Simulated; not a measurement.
# LiF (001) on SrIrO3(001): work function and capacitance

How does LiF (001) on SrIrO3(001) act as a gate dielectric or work-function layer?

Calculated with an electronic-structure code; plane-wave DFT, PBE-D3(BJ), built-in PAW.

### Step 1. Starting point

The cell holds 15 atoms: 3 Sr, 9 O and 3 Ir. Cell: a = 4.030 Å, b = 4.030 Å, c = 27.718 Å, α = 90.0°, β = 90.0°, γ = 90.0°. Vacuum lies along c.

### Step 2. The bare metal

The metal alone, strained to the film's lattice, gives the work function from which the change is counted. The dipole correction removes the false field that a one-sided slab makes across the periodic vacuum, so each face gets a flat vacuum level of its own.

File input.yaml:

```yaml
crystal:
  lattice:
    - [4.0300000026, 0.0, 0.0]
    - [0.0, 4.0300000026, 0.0]
    - [0.0, 0.0, 27.7178623616]
  atoms:
    - { symbol: Sr, position: [0.0, 0.0, 0.3247003641] }
    - { symbol: O, position: [0.5, 0.5, 0.3247003641] }
    - { symbol: Ir, position: [0.5, 0.5, 0.3948202184] }
    - { symbol: O, position: [0.0, 0.5, 0.3948202184] }
    - { symbol: O, position: [0.5, 0.0, 0.3948202184] }
    - { symbol: Sr, position: [0.0, 0.0, 0.4649400728] }
    - { symbol: O, position: [0.5, 0.5, 0.4649400728] }
    - { symbol: Ir, position: [0.5, 0.5, 0.5350599272] }
    - { symbol: O, position: [0.0, 0.5, 0.5350599272] }
    - { symbol: O, position: [0.5, 0.0, 0.5350599272] }
    - { symbol: Sr, position: [0.0, 0.0, 0.6051797816] }
    - { symbol: O, position: [0.5, 0.5, 0.6051797816] }
    - { symbol: Ir, position: [0.5, 0.5, 0.6752996359] }
    - { symbol: O, position: [0.0, 0.5, 0.6752996359] }
    - { symbol: O, position: [0.5, 0.0, 0.6752996359] }
kpoints:
  mp_grid: { grid: [8, 8, 1] }
hamiltonian:
  xc: pbe
  dispersion: d3bj
scf:
  occupations: { method: fermi_dirac, width: 0.1 }
  convergence: { dr2_threshold: 1.0e-09 }
efield:
  axis: 3
  dipole_correction: true
  ramp_position: 0.97
  ramp_width: 0.06
relax:
  f_tol: 0.01
  max_steps: 90
  constraints: [{ sites: [0, 1, 2, 3, 4] }]
output:
  write_potential: true
  write_density: true
  volumetric_format: npy
```

Run with:

```sh
> dft run input.yaml --threads 4 --pin off --max-ram 12288MiB --backend cpu --events-out ev --progress --plain --runs-dir out
```

Numbers of over 12 decimals in the logs are rounded to 6 here.

What it wrote:

```text
Engine: dft, aarch64-unknown-linux-gnu
Pseudopotentials: kind: paw
Pseudopotential: Sr, paw, valence charge 10, recommended cutoff 420 eV (normal), Sr.paw
Pseudopotential: O, paw, valence charge 6, recommended cutoff 420 eV (normal), O.paw
Pseudopotential: Ir, paw, valence charge 17, recommended cutoff 420 eV (normal), Ir.paw
Functional definition: PBE
  parameter kappa = 0.804
  parameter beta = 0.066725
  exchange = pbe_x(kappa = kappa, mu = beta*pi^2/3)
  correlation = pbe_c(beta = beta)
Crystal: 15 atoms, lattice volume = 450.163 Å³
Basis set: ecut = 420 eV, 8845 PW (Γ), exchange–correlation on 54×54×384 points (8 copies of the dense FFT grid, shifted against one another)
Bands: 83, of which v1, the nominal top of the filled ones, is band 68 counted from 1 (67 counted from 0)
Symmetry: 8 space group operations
Space group: P4mm (ITA 99), of the structure as read, at distance tolerance 7.7e-5 Å
k-points: 15 of 64
Non-local potential: Sr, projectors of the file, l = 0: 3, l = 1: 2, l = 2: 2
Non-local potential: O, projectors of the file, l = 0: 2, l = 1: 2, l = 2: 1
Non-local potential: Ir, projectors of the file, l = 0: 3, l = 1: 2, l = 2: 2, l = 3: 1
PAW form: soft (Blöchl's): semilocal exchange-correlation on the pseudo side does not see the compensation charge
PAW one-centre angular grid: Sr, 110 points (default); XC on 64 Gauss nodes
PAW one-centre angular grid: O, 110 points (default); XC on 64 Gauss nodes
PAW one-centre angular grid: Ir, 590 points (default); XC on 64 Gauss nodes
Initial density: superposition of atomic densities (neutral atoms: chi_scale 0, normalization atom), corrected by the library's trained network
Initial wavefunctions: pseudopotential atomic-orbital guess
Functional: x = pbe(κ = 0.804, μ = 0.219515), c = pbe(β = 0.066725)
SCF iter   1: F=—  HF=-51546.179797 eV  |F-HF|=—  |Δ(HF+E_count)|=         —  Δρ=1.16e-2  dr2=3.85e0  ethr=1.77e-3  p=-0.282 e·Å  D=-1.13e-1 V/Å  ΔV_dip=3.14 eV  dr2_dipole=3.64e-1  V_vac-E_F(+/−)=5.00/1.86 eV  ⟨swp⟩=10.3  Hψ=6639  notcnv=0  defer=32
efield: sawtooth ramp at fractional position 0.9700 (set: `efield.ramp_position`, or a place that a band, a saddle search or an elastic batch's reference lends), width 0.0600; the density the first Hamiltonian is built on has a dipole p = -0.282 e·Å; the dipole correction subtracts the counter field D = -1.13e-1 V/Å, which shifts the + side's vacuum level by +3.14 eV against the − side's; the planar-averaged density in the ramp window peaks in size at 1.6e-5 e/Å³
preconditioner: auto → LDOS  [metal: Δε(μ)=0.027 eV  Ē_g=11.890 eV  σ=0.100 eV  W_gap=0.07  n_scr=90 (ndim 8)  ℏωp=17.9 eV  f_vac=0.542  D(μ)=14.19/eV (n_scr^D=116)  β→1.0]
SCF iter   2: F=—  HF=-51546.108626 eV  |F-HF|=—  |Δ(HF+E_count)|=   7.12e-2  Δρ=3.56e-3  dr2=6.53e-2  ethr=1.77e-3  p=-0.327 e·Å  D=-1.32e-1 V/Å  ΔV_dip=3.65 eV  dr2_dipole=3.34e-3  V_vac-E_F(+/−)=5.15/1.51 eV  ⟨swp⟩=2.0  Hψ=1543  notcnv=0  defer=56
SCF iter   3: F=—  HF=-51546.110297 eV  |F-HF|=—  |Δ(HF+E_count)|=   1.67e-3  Δρ=2.88e-3  dr2=7.12e-2  ethr=4.84e-5  p=-0.319 e·Å  D=-1.28e-1 V/Å  ΔV_dip=3.55 eV  dr2_dipole=3.44e-4  V_vac-E_F(+/−)=5.12/1.56 eV  ⟨swp⟩=2.1  Hψ=2199  notcnv=0  defer=59
SCF iter   4: F=—  HF=-51546.105945 eV  |F-HF|=—  |Δ(HF+E_count)|=   4.35e-3  Δρ=1.07e-3  dr2=9.10e-3  ethr=4.84e-5  p=-0.322 e·Å  D=-1.29e-1 V/Å  ΔV_dip=3.59 eV  dr2_dipole=1.50e-3  V_vac-E_F(+/−)=5.14/1.56 eV  ⟨swp⟩=2.0  Hψ=1308  notcnv=0  defer=59
SCF iter   5: F=—  HF=-51546.105274 eV  |F-HF|=—  |Δ(HF+E_count)|=   6.71e-4  Δρ=5.66e-4  dr2=2.18e-3  ethr=6.74e-6  p=-0.321 e·Å  D=-1.29e-1 V/Å  ΔV_dip=3.57 eV  dr2_dipole=1.43e-5  V_vac-E_F(+/−)=5.12/1.55 eV  ⟨swp⟩=2.0  Hψ=1953  notcnv=0  defer=59
SCF iter   6: F=—  HF=-51546.105026 eV  |F-HF|=—  |Δ(HF+E_count)|=   2.48e-4  Δρ=2.10e-4  dr2=2.90e-4  ethr=1.62e-6  p=-0.321 e·Å  D=-1.29e-1 V/Å  ΔV_dip=3.58 eV  dr2_dipole=1.30e-5  V_vac-E_F(+/−)=5.13/1.56 eV  ⟨swp⟩=2.0  Hψ=1673  notcnv=0  defer=59
SCF iter   7: F=—  HF=-51546.105071 eV  |F-HF|=—  |Δ(HF+E_count)|=   4.48e-5  Δρ=9.81e-5  dr2=6.39e-5  ethr=2.14e-7  p=-0.321 e·Å  D=-1.29e-1 V/Å  ΔV_dip=3.57 eV  dr2_dipole=1.33e-6  V_vac-E_F(+/−)=5.13/1.56 eV  ⟨swp⟩=2.0  Hψ=1563  notcnv=0  defer=59
SCF iter   8: F=—  HF=-51546.106504 eV  |F-HF|=—  |Δ(HF+E_count)|=   1.43e-3  Δρ=6.09e-5  dr2=3.07e-5  ethr=4.74e-8  p=-0.321 e·Å  D=-1.29e-1 V/Å  ΔV_dip=3.58 eV  dr2_dipole=5.23e-6  V_vac-E_F(+/−)=5.13/1.56 eV  ⟨swp⟩=2.3  Hψ=1950  notcnv=0  defer=59
SCF iter   9: F=—  HF=-51546.106521 eV  |F-HF|=—  |Δ(HF+E_count)|=   1.70e-5  Δρ=2.52e-5  dr2=5.85e-6  ethr=2.27e-8  p=-0.321 e·Å  D=-1.29e-1 V/Å  ΔV_dip=3.58 eV  dr2_dipole=4.24e-7  V_vac-E_F(+/−)=5.13/1.56 eV  ⟨swp⟩=1.8  Hψ=1283  notcnv=0  defer=59
SCF iter  10: F=—  HF=-51546.107332 eV  |F-HF|=—  |Δ(HF+E_count)|=   8.12e-4  Δρ=1.01e-5  dr2=5.86e-7  ethr=4.33e-9  p=-0.321 e·Å  D=-1.29e-1 V/Å  ΔV_dip=3.58 eV  dr2_dipole=2.56e-10  V_vac-E_F(+/−)=5.13/1.56 eV  ⟨swp⟩=1.9  Hψ=1704  notcnv=0  defer=55
SCF iter  11: F=—  HF=-51546.107332 eV  |F-HF|=—  |Δ(HF+E_count)|=   7.27e-9  Δρ=5.64e-6  dr2=2.37e-7  ethr=4.34e-10  p=-0.321 e·Å  D=-1.29e-1 V/Å  ΔV_dip=3.58 eV  dr2_dipole=9.72e-9  V_vac-E_F(+/−)=5.13/1.56 eV  ⟨swp⟩=2.1  Hψ=1882  notcnv=0  defer=55
SCF iter  12: F=—  HF=-51546.107332 eV  |F-HF|=—  |Δ(HF+E_count)|=   1.78e-9  Δρ=3.20e-6  dr2=1.06e-7  ethr=1.75e-10  p=-0.321 e·Å  D=-1.29e-1 V/Å  ΔV_dip=3.58 eV  dr2_dipole=5.15e-9  V_vac-E_F(+/−)=5.13/1.56 eV  ⟨swp⟩=2.0  Hψ=1337  notcnv=0  defer=55
SCF iter  13: F=—  HF=-51546.107333 eV  |F-HF|=—  |Δ(HF+E_count)|=   3.62e-8  Δρ=1.18e-6  dr2=1.04e-8  ethr=7.88e-11  p=-0.321 e·Å  D=-1.29e-1 V/Å  ΔV_dip=3.58 eV  dr2_dipole=4.98e-10  V_vac-E_F(+/−)=5.13/1.56 eV  ⟨swp⟩=2.0  Hψ=1601  notcnv=0  defer=55
SCF iter  14: F=—  HF=-51546.107333 eV  |F-HF|=—  |Δ(HF+E_count)|=  6.40e-10  Δρ=3.70e-7  dr2=1.40e-9  ethr=7.74e-12  p=-0.321 e·Å  D=-1.29e-1 V/Å  ΔV_dip=3.58 eV  dr2_dipole=3.37e-11  V_vac-E_F(+/−)=5.13/1.56 eV  ⟨swp⟩=2.0  Hψ=1464  notcnv=0  defer=55
SCF iter  15: F=-51546.107333 eV  HF=-51546.107333 eV  |F-HF|=1.24e-10  |Δ(HF+E_count)|=  9.53e-10  Δρ=1.16e-7  dr2=1.12e-10  ethr=1.00e-12  p=-0.321 e·Å  D=-1.29e-1 V/Å  ΔV_dip=3.58 eV  dr2_dipole=3.05e-12  V_vac-E_F(+/−)=5.13/1.56 eV  ⟨swp⟩=8.5  Hψ=7795  notcnv=0
SCF 1 converged in 15 iterations: F = -51546.107333 eV  dr2 = 1.12e-10
  greatest PAW one-centre occupation: 1.000 electrons in one spin orbital (limit 2), on the Ir atom at site 2 (counted from 0), in its partial waves of l = 0
[...]
efield: sawtooth ramp at fractional position 0.9700 (set: `efield.ramp_position`, or a place that a band, a saddle search or an elastic batch's reference lends), width 0.0600; the density the first Hamiltonian is built on has a dipole p = -0.402 e·Å; the dipole correction subtracts the counter field D = -1.62e-1 V/Å, which shifts the + side's vacuum level by +4.48 eV against the − side's; the planar-averaged density in the ramp window peaks in size at 6.8e-6 e/Å³
preconditioner: auto → LDOS  [metal: Δε(μ)=0.016 eV  Ē_g=11.543 eV  σ=0.100 eV  W_gap=0.04  n_scr=90 (ndim 8)  ℏωp=17.9 eV  f_vac=0.516  D(μ)=14.81/eV (n_scr^D=124)  β→1.0]
SCF iter   2: F=—  HF=-51546.572737 eV  |F-HF|=—  |Δ(HF+E_count)|=   5.97e-6  Δρ=7.99e-5  dr2=2.90e-5  ethr=3.85e-7  p=-0.402 e·Å  D=-1.62e-1 V/Å  ΔV_dip=4.48 eV  dr2_dipole=4.01e-8  V_vac-E_F(+/−)=5.95/1.48 eV  ⟨swp⟩=2.0  Hψ=1986  notcnv=0  defer=62
SCF iter   3: F=—  HF=-51546.574138 eV  |F-HF|=—  |Δ(HF+E_count)|=   1.40e-3  Δρ=4.53e-5  dr2=2.16e-5  ethr=2.15e-8  p=-0.402 e·Å  D=-1.62e-1 V/Å  ΔV_dip=4.48 eV  dr2_dipole=4.42e-7  V_vac-E_F(+/−)=5.96/1.47 eV  ⟨swp⟩=3.0  Hψ=2467  notcnv=0  defer=62
SCF iter   4: F=—  HF=-51546.574147 eV  |F-HF|=—  |Δ(HF+E_count)|=   9.47e-6  Δρ=2.06e-5  dr2=4.08e-6  ethr=1.60e-8  p=-0.402 e·Å  D=-1.62e-1 V/Å  ΔV_dip=4.48 eV  dr2_dipole=3.75e-7  V_vac-E_F(+/−)=5.96/1.47 eV  ⟨swp⟩=2.0  Hψ=2067  notcnv=0  defer=62
SCF iter   5: F=—  HF=-51546.574939 eV  |F-HF|=—  |Δ(HF+E_count)|=   7.91e-4  Δρ=1.27e-5  dr2=1.56e-6  ethr=3.02e-9  p=-0.402 e·Å  D=-1.62e-1 V/Å  ΔV_dip=4.48 eV  dr2_dipole=8.75e-8  V_vac-E_F(+/−)=5.96/1.47 eV  ⟨swp⟩=2.1  Hψ=1359  notcnv=0  defer=62
SCF iter   6: F=—  HF=-51546.574939 eV  |F-HF|=—  |Δ(HF+E_count)|=   7.94e-8  Δρ=6.71e-6  dr2=2.98e-7  ethr=1.15e-9  p=-0.402 e·Å  D=-1.62e-1 V/Å  ΔV_dip=4.48 eV  dr2_dipole=8.34e-9  V_vac-E_F(+/−)=5.96/1.48 eV  ⟨swp⟩=2.0  Hψ=1487  notcnv=0  defer=62
SCF iter   7: F=—  HF=-51546.574939 eV  |F-HF|=—  |Δ(HF+E_count)|=   2.47e-8  Δρ=3.20e-6  dr2=5.96e-8  ethr=2.21e-10  p=-0.402 e·Å  D=-1.62e-1 V/Å  ΔV_dip=4.48 eV  dr2_dipole=1.60e-9  V_vac-E_F(+/−)=5.96/1.48 eV  ⟨swp⟩=2.0  Hψ=1600  notcnv=0  defer=61
SCF iter   8: F=—  HF=-51546.574939 eV  |F-HF|=—  |Δ(HF+E_count)|=   2.58e-8  Δρ=1.69e-6  dr2=1.99e-8  ethr=4.42e-11  p=-0.402 e·Å  D=-1.62e-1 V/Å  ΔV_dip=4.48 eV  dr2_dipole=2.19e-10  V_vac-E_F(+/−)=5.96/1.48 eV  ⟨swp⟩=2.0  Hψ=1602  notcnv=0  defer=61
SCF iter   9: F=—  HF=-51546.574939 eV  |F-HF|=—  |Δ(HF+E_count)|=   1.16e-8  Δρ=5.91e-7  dr2=2.78e-9  ethr=1.47e-11  p=-0.402 e·Å  D=-1.62e-1 V/Å  ΔV_dip=4.48 eV  dr2_dipole=1.96e-10  V_vac-E_F(+/−)=5.96/1.48 eV  ⟨swp⟩=2.1  Hψ=1539  notcnv=0  defer=61
SCF iter  10: F=-51546.574939 eV  HF=-51546.574939 eV  |F-HF|=0.00e0  |Δ(HF+E_count)|=  8.44e-10  Δρ=1.51e-7  dr2=2.06e-10  ethr=1.00e-12  p=-0.402 e·Å  D=-1.62e-1 V/Å  ΔV_dip=4.48 eV  dr2_dipole=1.29e-11  V_vac-E_F(+/−)=5.96/1.48 eV  ⟨swp⟩=9.0  Hψ=8062  notcnv=0
SCF 14 converged in 10 iterations: F = -51546.574939 eV  dr2 = 2.06e-10
relax step  14: F+E_penalty+E_count = -51546.57493873 eV  Δ(F+E_penalty+E_count) = -6.537e-5 eV  max|allowed force component| = 3.161e-3 eV/Å  Δτ_max = 0.0025 Å  (10 SCF iters, accepted)
NSCF: frozen V_eff on 15 k-points
the band table was solved once a step of the walk had ended and its energy, with any forces and stress, was formed, with the checks that follow a solve (7018 applications of the Hamiltonian). They found nothing against the state; the energy, forces and stress were not computed again (output.eigenvalues in the input reference)
WARN: The output density's exchange-correlation potential varies sharply where the density is thin. Do not read a vacuum level from v_tot or v_xc, or from such a field of the output density. On a cell that repeats whose density bears no net charge and no dipole along the vacuum's axis use v_es (v_loc + v_h of the components); under efield.dipole_correction with no amplitude use v_es + v_field, which holds any externa [...]
SCF converged after 10 iterations
Free energy (F): -51546.574939 eV
Harris-Foulkes:  -51546.574939 eV  (|F-HF|=0.00e0)
Internal energy: -51546.106120 eV  (E = F + TS)
E sigma→0 (E₀):  -51546.340529 eV
Entropy (-TS):   -0.468819 eV (-31.255 meV/atom)
Fermi energy:    3.282846 eV
Dipole field:    D = -0.161639 V/Å  (p = -0.402119 e·Å, saw-weighted, corrected)
Work function:   Φ+ = 5.9556 eV   Φ− = 1.4753 eV
Levels:          The Fermi level and band energies are counted from a zero that moves with the ramp; work functions are not
--- Per-component energies (eV) ---
  E_band       = -2122.776303
  E_kinetic    = 4152.470570
  E_local      = -153534.564111  (includes V_loc(G=0)·N_el)
  E_nonlocal   = 1256.909787
  E_hartree    = 74670.930609
  E_xc         = -1976.406196
  E_vxc        = -2218.150335  (∫ρ·V_xc dr)
  E_paw        = -37172.427670  (= ΣΔE_a)
  E_vpaw       = -1132.715509  (= ΣTr[D̂ρ^β])
  E_aug_tail   = 0.022000  (compensation charges beyond the density's cutoff)
  E_efield     = 0.032499  (sawtooth field / dipole correction)
  E_vefield    = 11.388768  (∫n·V_field dr)
  E_ewald      = 61059.763280
  E_disp       = -2.836888  (pairwise vdW)
  E_smearing   = -0.468819  (= −TS)
  E_closure    = -0.000000  (closes the sum)
  Σ components = -51546.574939   (vs F -51546.574939, Δ=0.00e0)
--- Forces (eV/Å), atoms counted from 1 ---
  atom   1  Sr     0.00000000    -0.00000000     1.82129150
  atom   2  O     -0.00000000    -0.00000000    -1.92267249
  atom   3  Ir     0.00000000     0.00000000     1.02063938
  atom   4  O     -0.00000000     0.00000000    -0.45998159
  atom   5  O     -0.00000000     0.00000000    -0.45998159
  atom   6  Sr     0.00000000     0.00000000     0.00021299
  atom   7  O      0.00000000     0.00000000     0.00049183
  atom   8  Ir    -0.00000000     0.00000000    -0.00222839
  atom   9  O     -0.00000000     0.00000000    -0.00100343
  atom  10  O      0.00000000    -0.00000000    -0.00100343
  atom  11  Sr    -0.00000000    -0.00000000    -0.00149891
  atom  12  O      0.00000000    -0.00000000     0.00316116
  atom  13  Ir     0.00000000     0.00000000     0.00037958
  atom  14  O     -0.00000000    -0.00000000     0.00111074
  atom  15  O      0.00000000     0.00000000     0.00111074
  max |Σ_I F_I| component: 2.81e-5 eV/Å
--- Band table (eV; the first three rows and the last of 15) ---
  k-point 0: bands = [... 64 lower, 1.5776, 2.3620, 2.3694, 2.3694, 2.8597, 3.0793, 3.2276, 3.2276, ... 11 higher]
  k-point 1: bands = [... 64 lower, 1.8327, 2.2527, 2.3510, 2.4237, 3.1148, 3.2092, 3.3731, 3.6094, ... 11 higher]
  k-point 2: bands = [... 64 lower, 2.4023, 2.4521, 2.4896, 2.6916, 3.1032, 3.1685, 3.7078, 4.0007, ... 11 higher]
  k-point 14: bands = [... 64 lower, 3.6759, 3.6759, 3.7632, 3.7632, 3.7697, 4.0245, 6.2565, 6.5079, ... 11 higher]
--- Relaxed structure (14 steps of the walk, 14 accepted, 0 SCFs on fresh bases) ---
  F+E_penalty+E_count = -51546.57493873 eV   max|allowed force component| = 3.161e-3 eV/Å
  atoms:
    - { symbol: Sr, position: [0.0, 0.0, 0.324700] }
    - { symbol: O, position: [0.5, 0.5, 0.324700] }
    - { symbol: Ir, position: [0.5, 0.5, 0.394820] }
    - { symbol: O, position: [0.0, 0.5, 0.394820] }
    - { symbol: O, position: [0.5, 0.0, 0.394820] }
    - { symbol: Sr, position: [7.540829331350328e-18, 0, 0.470583] }
    - { symbol: O, position: [0.5, 0.5, 0.465959] }
    - { symbol: Ir, position: [0.5, 0.5, 0.539329] }
    - { symbol: O, position: [-2.37648492920976e-18, 0.5, 0.533282] }
    - { symbol: O, position: [0.5, 0, 0.533282] }
    - { symbol: Sr, position: [3.5922793728829114e-17, 0, 0.632062] }
    - { symbol: O, position: [0.5, 0.5, 0.607866] }
    - { symbol: Ir, position: [0.5, 0.5, 0.703421] }
    - { symbol: O, position: [3.155278142754711e-17, 0.5, 0.698912] }
    - { symbol: O, position: [0.5, 0.0, 0.698912] }
```

It took 4.8 min on 4 threads of Arm Neoverse V1, shared host; peak memory 1.2 GiB; 19 min of CPU time.

This run has no spin polarisation although its electron count is odd.

Step by step:

| step | energy less that of the first step (eV) | largest force component (eV/Å) |
| --- | --- | --- |
| 1 | 0.0000 | 0.8227 |
| 2 | -0.0848 | 0.7640 |
| 3 | -0.1411 | 0.6245 |
| 4 | -0.2113 | 0.7718 |
| 5 | -0.3290 | 0.8491 |
| 6 | -0.4145 | 0.2915 |
| 7 | -0.4321 | 0.2792 |
| 8 | -0.4437 | 0.2369 |
| 9 | -0.4579 | 0.2978 |
| 10 | -0.4605 | 0.4049 |
| 11 | -0.4662 | 0.0480 |
| 12 | -0.4675 | 0.0276 |
| 13 | -0.4675 | 0.0338 |
| 14 | -0.4676 | 0.0032 |

Forces are held to the 8 operations that the run works with; a distortion that breaks them can't arise in this run.

The atoms that moved most (Å):

| atom | dx | dy | dz | length |
| --- | --- | --- | --- | --- |
| Ir13 | 0.000 | 0.000 | 0.779 | 0.779 |
| Sr11 | 0.000 | 0.000 | 0.745 | 0.745 |
| O14 | 0.000 | 0.000 | 0.654 | 0.654 |
| O15 | 0.000 | 0.000 | 0.654 | 0.654 |
| Sr6 | 0.000 | 0.000 | 0.156 | 0.156 |
| Ir8 | 0.000 | 0.000 | 0.118 | 0.118 |
| O12 | 0.000 | 0.000 | 0.074 | 0.074 |
| O9 | 0.000 | 0.000 | -0.049 | 0.049 |

Numbers from this step:

- energy at zero smearing: -51546.3405 eV
- work function, upper face: 5.956 eV
- work function, lower face: 1.475 eV
- dipole along the normal: -0.4021 e·Å
- step between the vacuum levels: 4.480 eV

Running mean over 3.887 and then 2.015 Å of the planar mean; the ramp of the sawtooth is left out. Table of electron's electrostatic potential energy less the Fermi level by z:

| z (Å) | electron's electrostatic potential energy less the Fermi level (eV) |
| --- | --- |
| 3.5 | 1.47 |
| 4.0 | 1.46 |
| 4.5 | 1.44 |
| 5.0 | 1.40 |
| 5.5 | 1.31 |
| 6.0 | 0.941 |
| 6.5 | 0.0803 |
| 7.0 | -1.10 |
| 7.5 | -2.34 |
| 8.0 | -3.62 |
| 8.5 | -4.89 |
| 9.0 | -6.08 |
| 9.5 | -7.13 |
| 10.0 | -7.79 |
| 10.5 | -7.93 |
| 11.0 | -7.86 |
| 11.5 | -7.79 |
| 12.0 | -7.80 |
| 12.5 | -7.82 |
| 13.0 | -7.79 |
| 13.5 | -7.70 |
| 14.0 | -7.42 |
| 14.5 | -6.95 |
| 15.0 | -6.64 |
| 15.5 | -6.51 |
| 16.0 | -6.28 |
| 16.5 | -6.12 |
| 17.0 | -6.12 |
| 17.5 | -6.21 |
| 18.0 | -6.43 |
| 18.5 | -6.35 |
| 19.0 | -5.40 |
| 19.5 | -3.87 |
| 20.0 | -2.23 |
| 20.5 | -0.533 |
| 21.0 | 1.21 |
| 21.5 | 2.90 |
| 22.0 | 4.40 |
| 22.5 | 5.41 |
| 23.0 | 5.82 |
| 23.5 | 5.93 |
| 24.0 | 5.95 |
| 24.5 | 5.94 |

The relaxation took 14 steps and lowered the energy by 0.47 eV; the largest force on the free atoms ends at 0.0032 eV/Å.

The work function of the upper face is 5.96 eV.

(Continued in part 2 of 5.)

[Logs are printed without paths, hosts, clocks, repeated set-up lines and the standing remarks that a program may print on its own settings, such as how far it seeks lower states.]

[Hosts, paths, dates, database ids (printed as entryN), source tags and the programs' standing remarks are cut or masked in the printed files.]

[Maps of the electrostatic potential energy from the program leave out the sawtooth potential of an applied field or a dipole correction, so their vacuum need not be flat; planar profiles and work functions include it.]
